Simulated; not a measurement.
# Calculated records

```cif
data_nb
_symmetry_space_group_name_H-M 'P 1'
_symmetry_Int_Tables_number 1
_cell_length_a 16.7300
_cell_length_b 16.7300
_cell_length_c 3.2233
_cell_angle_alpha 90.000
_cell_angle_beta 90.000
_cell_angle_gamma 90.000
_cell_volume 902.19
loop_
_atom_site_label
_atom_site_type_symbol
_atom_site_fract_x
_atom_site_fract_y
_atom_site_fract_z
_atom_site_occupancy
Nb1 Nb 0.21861 0.50000 0.00000 1
Nb2 Nb 0.40506 0.30291 0.00000 1
Nb3 Nb 0.40210 0.50000 0.00000 1
Nb4 Nb 0.40506 0.69709 0.00000 1
Nb5 Nb 0.59494 0.30291 0.00000 1
Nb6 Nb 0.59790 0.50000 0.00000 1
Nb7 Nb 0.59494 0.69709 0.00000 1
Nb8 Nb 0.78139 0.50000 0.00000 1
Nb9 Nb 0.30291 0.40506 0.50000 1
Nb10 Nb 0.30291 0.59494 0.50000 1
Nb11 Nb 0.50000 0.21861 0.50000 1
Nb12 Nb 0.50000 0.40210 0.50000 1
Nb13 Nb 0.50000 0.59790 0.50000 1
Nb14 Nb 0.50000 0.78139 0.50000 1
Nb15 Nb 0.69709 0.40506 0.50000 1
Nb16 Nb 0.69709 0.59494 0.50000 1
_calc_subject 'Nb wire along [100], 16 atoms a period: bands along the axis'
_calc_method 'DFT PBE, plane waves, PAW; relaxation of a wire's period; PAW set soft_1 (and 1 further level or step)'
_calc_program 'unnamed code'
_calc_settings_of_one_run 'cutoff 420 eV, 1×1×25 k-mesh, Fermi-Dirac occupations, smearing width 0.05 eV, PAW set soft 1'
_calc_cost '2 runs, 11 min in all on 4 threads of Arm Neoverse N1, shared host (the runs of this entry)'
_calc_notes 'Values taken over the cell’s volume include its vacuum.'
_calc_cell_length_pbe '3.223 Å'
_calc_ballistic_conductance_by_band_crossings_a_lower_bound_pbe '15 G₀'
```

[Logs are printed without paths, hosts, clocks, repeated set-up lines and the standing remarks that a program may print on its own settings, such as how far it seeks lower states.]

[Hosts, paths, dates, database ids (printed as entryN), source tags and the programs' standing remarks are cut or masked in the printed files.]
